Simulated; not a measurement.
# BIr (P-6m2): phonons and vibrational spectra

Aim: the vibrations of BIr (P-6m2), their spectra, and whether the structure is stable.

Method: DFT PBEsol, scalar-relativistic, plane waves, PAW.

## Step 1: Set-up

Symmetry: P-6m2, No. 187, hexagonal system. Conventional cell: a = 3.042 Å, b = 3.042 Å, c = 2.703 Å, α = 90.00°, β = 90.00°, γ = 120.00°. Nearest to B lie 6 Ir at 2.22 Å. Nearest to Ir lie 6 B at 2.22 Å. Farther neighbours are not listed.

## Step 2: Bringing the structure to rest

The cell and atoms are relaxed, since residual forces and stress would shift the frequencies.

The input, input.yaml:

```yaml
crystal:
  lattice:
    - [3.0421080792, 0.0, 0.0]
    - [-1.5210540396, 2.6345428776, 0.0]
    - [0.0, 0.0, 2.70297231]
  atoms:
    - { symbol: B, position: [0.33333333, 0.66666667, 0.5] }
    - { symbol: Ir, position: [0.0, 0.0, 0.0] }
kpoints:
  mp_grid: { grid: [15, 15, 14] }
hamiltonian:
  xc: pbesol
scf:
  occupations: { method: gaussian, width: 0.1 }
output:
  forces: true
  stress: true
  eigenvalues: true
  write_density: true
  write_potential: true
  elf: true
  volumetric_format: npy
relax:
  adjacent_minimum: "off"
  f_tol: 0.005
  max_steps: 80
  cell: { stress_tol: 0.05 }
```

Command:

```
> dft run input.yaml --threads 4 --pin off --max-ram 7168MiB --backend cpu --events-out ev --progress --plain --runs-dir out
```

Numbers of over 12 decimals in the logs are rounded to 6 here.

Log:

```text
Engine: dft, x86_64-unknown-linux-gnu
Pseudopotentials: kind: paw
Pseudopotential: B, paw, valence charge 3, recommended cutoff 420 eV (normal), B.paw
Pseudopotential: Ir, paw, valence charge 17, recommended cutoff 420 eV (normal), Ir.paw
Functional definition: PBEsol
  exchange = pbesol_x
  correlation = pbesol_c
Crystal: 2 atoms, lattice volume = 21.663 Å³
Basis set: ecut = 420 eV, 417 PW (Γ), exchange–correlation on 48×48×40 points (8 copies of the dense FFT grid, shifted against one another)
Bands: 14, of which v1, the nominal top of the filled ones, is band 10 counted from 1 (9 counted from 0)
Symmetry: 12 space group operations
Space group: P-6m2 (ITA 187), of the structure as read, at distance tolerance 2.8e-5 Å
k-points: 216 of 3150 (time reversal used)
Non-local potential: B, projectors of the file, l = 0: 2, l = 1: 2, l = 2: 1
Non-local potential: Ir, projectors of the file, l = 0: 3, l = 1: 2, l = 2: 2, l = 3: 1
PAW form: soft (Blöchl's): semilocal exchange-correlation on the pseudo side does not see the compensation charge
PAW frozen core: B, regenerated for the run's functional, and the local potential with it (the file was generated under x = pbe(κ = 0.804, μ = 0.219515), c = pbe(β = 0.066725))
PAW frozen core: Ir, regenerated for the run's functional, and the local potential with it (the file was generated under x = pbe(κ = 0.804, μ = 0.219515), c = pbe(β = 0.066725))
PAW one-centre angular grid: B, 110 points (default); XC on 64 Gauss nodes
PAW one-centre angular grid: Ir, 590 points (default); XC on 64 Gauss nodes
Initial density: superposition of atomic densities (neutral atoms: chi_scale 0, normalization atom), corrected by the library's trained network
Initial wavefunctions: pseudopotential atomic-orbital guess
Functional: x = pbesol(κ = 0.804, μ = 0.123457), c = pbesol(β = 0.046)
SCF iter   1: F=—  HF=-11952.125278 eV  |F-HF|=—  |Δ(HF+E_count)|=         —  Δρ=8.97e-3  dr2=7.47e-3  ethr=1.77e-3  ⟨swp⟩=4.8  Hψ=14180  notcnv=0
preconditioner: auto → none  [metal: Δε(μ)=0.006 eV  Ē_g=10.565 eV  σ=0.100 eV  W_gap=0.03  n_scr=8 (ndim 8)  ℏωp=27.6 eV  f_vac=0.000  D(μ)=0.72/eV (n_scr^D=8)  sad-step TF]
SCF iter   2: F=—  HF=-11952.125211 eV  |F-HF|=—  |Δ(HF+E_count)|=   6.67e-5  Δρ=5.29e-3  dr2=3.13e-3  ethr=3.73e-5  ⟨swp⟩=1.2  Hψ=4834  notcnv=0
SCF iter   3: F=—  HF=-11952.124748 eV  |F-HF|=—  |Δ(HF+E_count)|=   4.63e-4  Δρ=3.18e-4  dr2=1.55e-5  ethr=1.56e-5  ⟨swp⟩=2.3  Hψ=4197  notcnv=0
SCF iter   4: F=—  HF=-11952.124747 eV  |F-HF|=—  |Δ(HF+E_count)|=   1.08e-6  Δρ=1.01e-4  dr2=1.65e-6  ethr=7.76e-8  ⟨swp⟩=2.2  Hψ=4887  notcnv=0
iter 5 did not close the SCF: its close was put off for the readings that it lacked (scf_convergence_deferred on its scf_iter line)
SCF iter   5: F=-11952.124747 eV  HF=-11952.124747 eV  |F-HF|=1.40e-9  |Δ(HF+E_count)|=   2.26e-7  Δρ=1.18e-5  dr2=1.47e-8  ethr=8.26e-9  ⟨swp⟩=2.4  Hψ=4414  notcnv=0
SCF iter   6: F=-11952.124747 eV  HF=-11952.124747 eV  |F-HF|=3.26e-10  |Δ(HF+E_count)|=   2.22e-9  Δρ=2.11e-6  dr2=6.06e-10  ethr=7.34e-11  ⟨swp⟩=5.2  Hψ=16658  notcnv=0
SCF 1 converged in 6 iterations: F = -11952.124747 eV  dr2 = 6.06e-10
  greatest PAW one-centre occupation: 1.000 electrons in one spin orbital (limit 2), on the Ir atom at site 1 (counted from 0), in its partial waves of l = 0
relax step   1: F+E_penalty+E_count = -11952.12474682 eV  Δ(F+E_penalty+E_count) = +0.000e0 eV  max|allowed force component| = 5.782e-18 eV/Å  Δτ_max = 0.0000 Å  P = -5.586 GPa  Ω = 21.663 Å³  (6 SCF iters, dr2 threshold 1.00e-7 eV, accepted)
Crystal: 2 atoms, lattice volume = 21.117 Å³
Basis set: ecut = 420 eV, 405 PW (Γ), exchange–correlation on 48×48×40 points (8 copies of the dense FFT grid, shifted against one another)
Initial density: handed on by an earlier stage of this run
Initial wavefunctions: those handed on with the density
iter 1 solved again at ethr=3.59e-5 eV; its pass at ethr=3.10e-3 eV (dr2=7.19e-3 eV) is discarded
SCF iter   1: F=—  HF=-11952.132536 eV  |F-HF|=—  |Δ(HF+E_count)|=         —  Δρ=4.71e-3  dr2=6.30e-3  ethr=3.59e-5  ⟨swp⟩=1.0  Hψ=17954  notcnv=0
preconditioner: auto → none  [metal: Δε(μ)=0.041 eV  Ē_g=10.786 eV  σ=0.100 eV  W_gap=0.23  n_scr=8 (ndim 8)  ℏωp=28.0 eV  f_vac=0.000  D(μ)=0.71/eV (n_scr^D=8)]
SCF iter   2: F=—  HF=-11952.131175 eV  |F-HF|=—  |Δ(HF+E_count)|=   1.36e-3  Δρ=1.91e-3  dr2=1.01e-3  ethr=3.15e-5  ⟨swp⟩=1.0  Hψ=3033  notcnv=0
SCF iter   3: F=—  HF=-11952.130902 eV  |F-HF|=—  |Δ(HF+E_count)|=   2.74e-4  Δρ=2.23e-4  dr2=1.17e-5  ethr=5.03e-6  ⟨swp⟩=1.6  Hψ=3399  notcnv=0
SCF iter   4: F=—  HF=-11952.130901 eV  |F-HF|=—  |Δ(HF+E_count)|=   6.00e-7  Δρ=3.38e-5  dr2=8.21e-8  ethr=5.85e-8  ⟨swp⟩=2.0  Hψ=3878  notcnv=0
iter 5 did not close the SCF: its close was put off for the readings that it lacked (scf_convergence_deferred on its scf_iter line)
SCF iter   5: F=-11952.130901 eV  HF=-11952.130901 eV  |F-HF|=6.98e-10  |Δ(HF+E_count)|=   2.59e-8  Δρ=5.83e-6  dr2=3.15e-9  ethr=4.11e-10  ⟨swp⟩=2.2  Hψ=4701  notcnv=0
SCF iter   6: F=-11952.130901 eV  HF=-11952.130901 eV  |F-HF|=1.82e-11  |Δ(HF+E_count)|=  1.27e-10  Δρ=4.62e-7  dr2=1.84e-11  ethr=1.58e-11  ⟨swp⟩=4.9  Hψ=15281  notcnv=0
SCF 2 converged in 6 iterations: F = -11952.130901 eV  dr2 = 1.84e-11
relax step   2: F+E_penalty+E_count = -11952.13090095 eV  Δ(F+E_penalty+E_count) = -6.154e-3 eV  max|allowed force component| = 6.592e-17 eV/Å  Δτ_max = 0.0000 Å  P = +2.041 GPa  Ω = 21.117 Å³  energy of the carried Pulay correction = +4.671e-4 eV  (6 SCF iters, dr2 threshold 2.00e-7 eV, accepted)
Crystal: 2 atoms, lattice volume = 21.267 Å³
iter 1 solved again at ethr=2.80e-6 eV; its pass at ethr=3.10e-3 eV (dr2=5.61e-4 eV) is discarded
SCF iter   1: F=—  HF=-11952.132449 eV  |F-HF|=—  |Δ(HF+E_count)|=         —  Δρ=1.53e-3  dr2=6.01e-4  ethr=2.80e-6  ⟨swp⟩=1.7  Hψ=17991  notcnv=0
preconditioner: auto → none  [metal: Δε(μ)=0.015 eV  Ē_g=10.743 eV  σ=0.100 eV  W_gap=0.08  n_scr=8 (ndim 8)  ℏωp=27.9 eV  f_vac=0.000  D(μ)=0.72/eV (n_scr^D=8)]
SCF iter   2: F=—  HF=-11952.132306 eV  |F-HF|=—  |Δ(HF+E_count)|=   1.43e-4  Δρ=5.63e-4  dr2=7.78e-5  ethr=2.80e-6  ⟨swp⟩=1.3  Hψ=3318  notcnv=0
SCF iter   3: F=—  HF=-11952.132282 eV  |F-HF|=—  |Δ(HF+E_count)|=   2.42e-5  Δρ=1.04e-4  dr2=2.52e-6  ethr=3.89e-7  ⟨swp⟩=1.3  Hψ=3200  notcnv=0
iter 4 did not close the SCF: its close was put off for the readings that it lacked (scf_convergence_deferred on its scf_iter line)
SCF iter   4: F=-11952.132281 eV  HF=-11952.132281 eV  |F-HF|=1.38e-9  |Δ(HF+E_count)|=   6.57e-7  Δρ=1.17e-5  dr2=1.11e-8  ethr=1.26e-8  ⟨swp⟩=2.1  Hψ=3910  notcnv=0
iter 5 did not close the SCF: its close was put off for the readings that it lacked (scf_convergence_deferred on its scf_iter line)
SCF iter   5: F=-11952.132281 eV  HF=-11952.132281 eV  |F-HF|=2.89e-10  |Δ(HF+E_count)|=   1.12e-9  Δρ=3.10e-6  dr2=4.84e-10  ethr=5.54e-11  ⟨swp⟩=2.4  Hψ=5026  notcnv=0
SCF iter   6: F=-11952.132281 eV  HF=-11952.132281 eV  |F-HF|=1.09e-11  |Δ(HF+E_count)|=  3.46e-10  Δρ=3.07e-7  dr2=1.25e-11  ethr=2.42e-12  ⟨swp⟩=4.1  Hψ=14310  notcnv=0
SCF 3 converged in 6 iterations: F = -11952.132281 eV  dr2 = 1.25e-11
relax step   3: F+E_penalty+E_count = -11952.13228137 eV  Δ(F+E_penalty+E_count) = -1.380e-3 eV  max|allowed force component| = 6.129e-17 eV/Å  Δτ_max = 0.0000 Å  P = +0.087 GPa  Ω = 21.267 Å³  energy of the carried Pulay correction = +3.419e-4 eV  (6 SCF iters, dr2 threshold 2.00e-7 eV, accepted)
[...]
relax step   4: F+E_penalty+E_count = -11952.13231405 eV  Δ(F+E_penalty+E_count) = -3.268e-5 eV  max|allowed force component| = 9.946e-17 eV/Å  Δτ_max = 0.0000 Å  P = -0.010 GPa  Ω = 21.268 Å³  energy of the carried Pulay correction = +3.397e-4 eV  (6 SCF iters, dr2 threshold 2.00e-7 eV, accepted)
Initial wavefunctions: pseudopotential atomic-orbital guess (no wavefunctions were taken with the density)
iter 1 solved again at ethr=1.55e-8 eV; its pass at ethr=3.10e-3 eV (dr2=3.10e-6 eV) is discarded
SCF iter   1: F=—  HF=-11952.131972 eV  |F-HF|=—  |Δ(HF+E_count)|=         —  Δρ=5.51e-5  dr2=1.05e-7  ethr=1.55e-8  ⟨swp⟩=3.8  Hψ=23861  notcnv=0
SCF iter   2: F=—  HF=-11952.131974 eV  |F-HF|=—  |Δ(HF+E_count)|=   2.47e-6  Δρ=2.60e-5  dr2=1.92e-8  ethr=5.23e-10  ⟨swp⟩=2.2  Hψ=5194  notcnv=0
SCF iter   3: F=—  HF=-11952.131974 eV  |F-HF|=—  |Δ(HF+E_count)|=   1.23e-8  Δρ=2.80e-6  dr2=2.36e-10  ethr=9.58e-11  ⟨swp⟩=3.0  Hψ=5079  notcnv=0
iter 4 did not close the SCF: its close was put off for the readings that it lacked (scf_convergence_deferred on its scf_iter line)
SCF iter   4: F=-11952.131974 eV  HF=-11952.131974 eV  |F-HF|=5.46e-12  |Δ(HF+E_count)|=  3.02e-10  Δρ=3.63e-7  dr2=5.59e-12  ethr=1.18e-12  ⟨swp⟩=2.9  Hψ=5189  notcnv=0
iter 5 did not close the SCF: its close was put off for the readings that it lacked (scf_convergence_deferred on its scf_iter line)
SCF iter   5: F=-11952.131974 eV  HF=-11952.131974 eV  |F-HF|=1.09e-11  |Δ(HF+E_count)|=  1.82e-12  Δρ=2.98e-8  dr2=1.15e-13  ethr=1.00e-12  ⟨swp⟩=1.0  Hψ=3024  notcnv=0
iter 6 did not close the SCF: its close was put off for the readings that it lacked (scf_convergence_deferred on its scf_iter line)
SCF iter   6: F=-11952.131974 eV  HF=-11952.131974 eV  |F-HF|=9.09e-12  |Δ(HF+E_count)|=  3.64e-12  Δρ=3.67e-9  dr2=2.34e-15  ethr=1.00e-12  ⟨swp⟩=1.0  Hψ=3024  notcnv=0
iter 7 did not close the SCF: its close was put off for the readings that it lacked (scf_convergence_deferred on its scf_iter line)
SCF iter   7: F=-11952.131974 eV  HF=-11952.131974 eV  |F-HF|=5.46e-12  |Δ(HF+E_count)|=  5.46e-12  Δρ=7.33e-10  dr2=5.61e-17  ethr=1.00e-12  ⟨swp⟩=1.0  Hψ=3024  notcnv=0
SCF iter   8: F=-11952.131974 eV  HF=-11952.131974 eV  |F-HF|=5.46e-12  |Δ(HF+E_count)|=  5.46e-12  Δρ=1.04e-10  dr2=1.32e-18  ethr=1.00e-12  ⟨swp⟩=1.6  Hψ=7208  notcnv=0
SCF 5 converged in 8 iterations: F = -11952.131974 eV  dr2 = 1.32e-18
relax step   5: F+E_penalty+E_count = -11952.13197409 eV  Δ(F+E_penalty+E_count) = +3.400e-4 eV  max|allowed force component| = 9.830e-17 eV/Å  Δτ_max = 0.0000 Å  P = -0.010 GPa  Ω = 21.268 Å³  stress off target by 1.37e-2 GPa  SCF on the basis re-selected at this cell (its energy is not comparable with the rows above)  (8 SCF iters)
basis re-selected at this cell: Δ(F+E_penalty+E_count) = +3.400e-4 eV, ΔP = -0.000 GPa vs the last step (what re-selecting the basis moved, of the pressure what is left beyond the Pulay correction that the steps carried, after the strain that the cell walked since its last selection, with what the two solves' SCF thresholds leave and, on support functions, any second-order correction that the steps lacked; it is no m [...]
SCF converged after 8 iterations
Free energy (F): -11952.131974 eV
Harris-Foulkes:  -11952.131974 eV  (|F-HF|=5.46e-12)
Internal energy: -11952.128378 eV  (E = F + TS)
E sigma→0 (E₀):  -11952.130176 eV
Entropy (-TS):   -0.003596 eV (-1.798 meV/atom)
Fermi energy:    20.701745 eV
--- Per-component energies (eV) ---
  E_band       = -133.811708
  E_kinetic    = 672.257614
  E_local      = -1383.907213  (includes V_loc(G=0)·N_el)
  E_nonlocal   = 87.380626
  E_hartree    = 533.246175
  E_xc         = -298.971947
  E_vxc        = -338.465806  (∫ρ·V_xc dr)
  E_paw        = -9164.413823  (= ΣΔE_a)
  E_vpaw       = -237.569325  (= ΣTr[D̂ρ^β])
  E_aug_tail   = 0.000045  (compensation charges beyond the density's cutoff)
  E_ewald      = -2397.999851
  E_core_change = 0.279996  (= ΣΔE_core)
  E_smearing   = -0.003596  (= −TS)
  E_closure    = -0.000000  (closes the sum)
  Σ components = -11952.131974   (vs F -11952.131974, Δ=0.00e0)
--- Forces (eV/Å), atoms counted from 1 ---
  atom   1  B      0.00000000    -0.00000000     0.00000000
  atom   2  Ir     0.00000000     0.00000000    -0.00000000
  max |Σ_I F_I| component: 1.73e-16 eV/Å
--- Stress (GPa, compression-positive) ---
       -0.008085       0.000000      -0.000000
        0.000000      -0.008085      -0.000000
       -0.000000      -0.000000      -0.013689
  P = ⅓ Tr σ = -0.0100 GPa (-0.100 kbar)
--- Band table (eV; the first three rows and the last of 216) ---
  k-point 0: bands = [... 6 lower, 15.5080, 15.5080, 19.5889, 19.5889, 23.2671, 26.4369, 26.4369, 28.8122]
  k-point 1: bands = [... 6 lower, 15.5609, 15.5609, 19.3505, 19.3505, 23.0042, 26.5781, 26.5781, 28.8611]
  k-point 2: bands = [... 6 lower, 15.7121, 15.7121, 18.7666, 18.7666, 22.3787, 26.7947, 26.7947, 29.0017]
  k-point 215: bands = [... 6 lower, 14.3407, 17.6035, 19.0962, 20.5679, 24.4386, 25.8053, 26.7787, 27.3685]
--- Relaxed structure (4 steps of the walk, 4 accepted, 1 SCFs on fresh bases) ---
  F+E_penalty+E_count = -11952.13197409 eV   max|allowed force component| = 9.830e-17 eV/Å   (the final SCF, on the basis selected at the relaxed cell)
  cell:  # Å, volume = 21.2682 Å³
    - [3.018062, 0.0, 0]
    - [-1.509031, 2.613718, -5.084396697973469e-19]
    - [0, -5.216458462076588e-19, 2.696147]
  atoms:
    - { symbol: B, position: [0.333333, 0.666667, 0.5] }
    - { symbol: Ir, position: [-1.850371700815423e-17, 1.8503717008154222e-17, 0] }
```

Elapsed: 6.8 s, on 4 threads of AMD EPYC 7R43, shared host; peak memory 0.46 GiB.

The steps of the relaxation:

```tsv
step	energy less that of the first step (eV)	largest force component (eV/Å)	pressure (GPa)	volume (Å³)
1	0.0000	0.0000	-5.59	21.66
2	-0.0062	0.0000	2.04	21.12
3	-0.0075	0.0000	0.09	21.27
4	-0.0076	0.0000	-0.01	21.27
5*	-0.0072	0.0000	-0.01	21.27
```

Relaxation steps marked * repeat the geometry before them on a plane-wave basis chosen anew for their cell, so energy and pressure can jump there.

Forces are held to the 12 operations that the run works with; a distortion that breaks them can't arise in this run.

```tsv
conventional cell, symmetrised	before	after	change
a (Å)	3.042	3.018	-0.8 %
b (Å)	3.042	3.018	-0.8 %
c (Å)	2.703	2.696	-0.3 %
volume (Å³/atom)	10.83	10.63	-1.8 %
```

Final coordinates:

```
B Ir
1.0
     3.01806    0.00000    0.00000
    -1.50903    2.61372    0.00000
     0.00000    0.00000    2.69615
B Ir
1 1
Direct
  0.33333 0.66667 0.50000
  0.00000 0.00000 0.00000
```

Numbers from this step:

```
pressure          : -0.009953 GPa
volume per atom   : 10.63 Å³
gap on the k-mesh : 0 eV
```

Valence density in the ac plane at fractional y = 0.000, with atoms of Ir within 0.2 Å of it. It is the smooth field of the valence electrons, not physical close to the nuclei.

Ten even steps from '_' (0.3 e/Å³) to '@' (9.0 e/Å³):
```
@@@@%%++::______________::++%%@@
%%%%**--..______________..--**%%
++==--..__________________..--==
::....______________________....
________________________________
________________________________
________________________________
________________________________
________________________________
::....______________________....
++==--..__________________..--==
%%%%**--..______________..--**%%
@@@@%%++::______________::++%%@@
@@@@%%++::______________::++%%@@
```
Columns run along a (3.0 Å), rows up along c (2.7 Å). Atoms in or near the plane, at fractional coordinates: Ir at (0.00, 0.00).

Electrostatic potential energy in the ac plane at fractional y = 0.000, with atoms of Ir within 0.2 Å of it. With pseudopotentials it is smooth inside the atoms' cores, unlike the true potential.

Ten even steps from '_' (-57 eV) to '@' (20 eV):
```
____..::++##@@@@@@@@@@##++::..__
__..::--**%%@@@@@@@@@@%%**--::..
::::--++##@@@@@@@@@@@@@@##++--::
++++**##%%@@@@@@@@@@@@@@%%##**++
##%%%%@@@@@@@@@@@@@@@@@@@@@@%%%%
@@@@@@@@@@@@@@@@@@@@@@@@@@@@@@@@
@@@@@@@@@@@@@@@@@@@@@@@@@@@@@@@@
@@@@@@@@@@@@@@@@@@@@@@@@@@@@@@@@
##%%%%@@@@@@@@@@@@@@@@@@@@@@%%%%
++++**##%%@@@@@@@@@@@@@@%%##**++
::::--++##@@@@@@@@@@@@@@##++--::
__..::--**%%@@@@@@@@@@%%**--::..
____..::++##@@@@@@@@@@##++::..__
______::==##@@@@@@@@@@##==::____
```
Columns run along a (3.0 Å; values clipped at the 3rd and 97th percentile), rows up along c (2.7 Å). Atoms in or near the plane, at fractional coordinates: Ir at (0.00, 0.00).

ELF in the ac plane at fractional y = 0.000, with atoms of Ir within 0.2 Å of it. It is the smooth field of the valence electrons, not physical close to the nuclei.

Ten even steps from '0' (0.25) to '9' (0.68):
```
4699610000016996
9998411111114899
9875212333212578
4431123444321134
0000245555542000
0012355555553210
2223456555654322
0012355555553210
0000245555542000
4431123444321134
9875212333212578
9998411111114899
4699610000016996
0389620000026983
```
Columns run along a (3.0 Å), rows up along c (2.7 Å). Atoms in or near the plane, at fractional coordinates: Ir at (0.00, 0.00).

In this step the volume went from 10.83 to 10.63 Å³/atom.

## Step 3: Relaxing to small forces for the phonons

Phonons need a cell at rest on their own settings, so the relaxation is repeated with tight tolerances on forces and stress, using the mesh and the filling of the phonon run that follows.

The input, input.yaml:

```yaml
crystal:
  lattice:
    - [3.0180615658, 0.0, 0.0]
    - [-1.5090307829, 2.6137179861, 0.0]
    - [0.0, 0.0, 2.6961466973]
  atoms:
    - { symbol: B, position: [0.3333333333, 0.6666666667, 0.5] }
    - { symbol: Ir, position: [0.0, 0.0, 0.0] }
kpoints:
  mp_grid: { grid: [15, 15, 16] }
hamiltonian:
  xc: pbesol
scf:
  occupations: { method: methfessel_paxton, width: 0.15 }
output:
  forces: true
  stress: true
  eigenvalues: true
relax:
  adjacent_minimum: "off"
  f_tol: 0.001
  max_steps: 60
  cell: { stress_tol: 0.01 }
```

Log:

```text
[...]
Crystal: 2 atoms, lattice volume = 21.268 Å³
Basis set: ecut = 420 eV, 417 PW (Γ), exchange–correlation on 48×48×40 points (8 copies of the dense FFT grid, shifted against one another)
Bands: 14, of which v1, the nominal top of the filled ones, is band 10 counted from 1 (9 counted from 0)
Symmetry: 12 space group operations
[...]
k-points: 243 of 3600 (time reversal used)
[...]
k-point 242: bands = [... 6 lower, 14.3379, 17.6033, 19.0931, 20.5668, 24.4315, 25.7976, 26.7818, 27.3618]
--- Relaxed structure (3 steps of the walk, 2 accepted, 1 SCFs on fresh bases) ---
[...]
cell:  # Å, volume = 21.2721 Å³
    - [3.018880, 0.0, 0.0]
    - [-1.509440, 2.614427, 0.0]
    - [0.0, 0.0, 2.695186]
  atoms:
    - { symbol: B, position: [0.333333, 0.666667, 0.500000] }
    - { symbol: Ir, position: [0, -3.700743415524893e-17, 0.0] }
[key lines of the parts left out:]
SCF converged after 3 iterations
Free energy (F): -11952.129914 eV
Fermi energy:    20.709172 eV
P = ⅓ Tr σ = 0.0014 GPa (0.014 kbar)
```

Elapsed: 6.4 s, on 4 threads; peak memory 0.46 GiB.

Little changed from the start: no atom moved by 0.005 Å and no cell edge by 0.1 %.

Numbers from this step:

```yaml
pressure: 0.001402 GPa
volume_per_atom: 10.64 Å³
```

The forces vanish by symmetry and the pressure is 0.001 GPa, within the tolerances set. The cell now holds 10.64 Å³/atom.

(Continued in part 2 of 2.)

[Logs are printed without paths, hosts, clocks, repeated set-up lines and the standing remarks that a program may print on its own settings, such as how far it seeks lower states.]

[Hosts, paths, dates, database ids (printed as entryN), source tags and the programs' standing remarks are cut or masked in the printed files.]
